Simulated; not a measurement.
Two G0W0 runs on Zr2CO2/Zr2CO2 (MXene multilayer).

The cell holds 10 atoms: 2 C, 4 Zr and 4 O. Cell: a = 3.335 Å, b = 3.335 Å, c = 44.600 Å, α = 90.0°, β = 90.0°, γ = 120.0°. Regions: layer 1 (Zr2CO2), 5 atoms (1 C, 2 Zr and 2 O); layer 2 (Zr2CO2), 5 atoms (1 C, 2 Zr and 2 O). Vacuum lies along c.

```xyz
10
Lattice="3.3352 0.0000 0.0000 -1.6676 2.8884 0.0000 0.0000 0.0000 44.6000" Properties=species:S:1:pos:R:3
C     0.0000    0.0000   19.2426
Zr    0.0000    1.9256   20.6317
Zr    1.6676    0.9628   17.8553
O     1.6676    0.9628   21.4776
O     0.0000    1.9256   16.9535
C     0.0000    0.0000   25.3574
Zr    0.0000    1.9256   26.7447
Zr    1.6676    0.9628   23.9683
O     1.6676    0.9628   27.6465
O     0.0000    1.9256   23.1224
```

The structure was relaxed with PBE-D3(BJ). The runs that relaxed it are not among those shown.

The first (start PBE, 6×6×1 mesh, 344 empty bands, screening to 50 eV, PAW set soft_1 files; 4 threads of Arm Neoverse V1, shared host) gave, on its mesh: starting gap 0.79 eV, G0W0 gap 1.36 eV, mean of 1 + 4πα/V (set by the cell height) 3.62, 3.1 min.

The second gave: starting gap 0.79 eV, G0W0 gap 1.33 eV, mean of 1 + 4πα/V (set by the cell height) 3.64, 73 s.

Q: What was changed in the input? Choose among start, files, mesh, bands and cutoff, frequency model or another key.

Changed: empty bands from 344 to 144 and screening cutoff (eV) from 50.0 to 28. The starting gap stayed, which rules out the functional and points to the GW step. Other changes could give like numbers; this is the one that was made.

Limits: not at the basis limit; coarse mesh for a sheet; no spin-orbit coupling.

[Paths, hosts, dates, memory and timing lines, banners, echoed tables and standing remarks are left out of the program output.]

[Logs are printed without paths, hosts, clocks, repeated set-up lines and the standing remarks that a program may print on its own settings, such as how far it seeks lower states.]

[Runs of the session that timed out or met a known fault of the program may be left out.]

[Cells called generated may have been cut or substituted from an entry of the Crystallography Open Database or the Materials Project.]

[Hosts, paths, dates, database ids (printed as entryN), source tags and the programs' standing remarks are cut or masked in the printed files.]
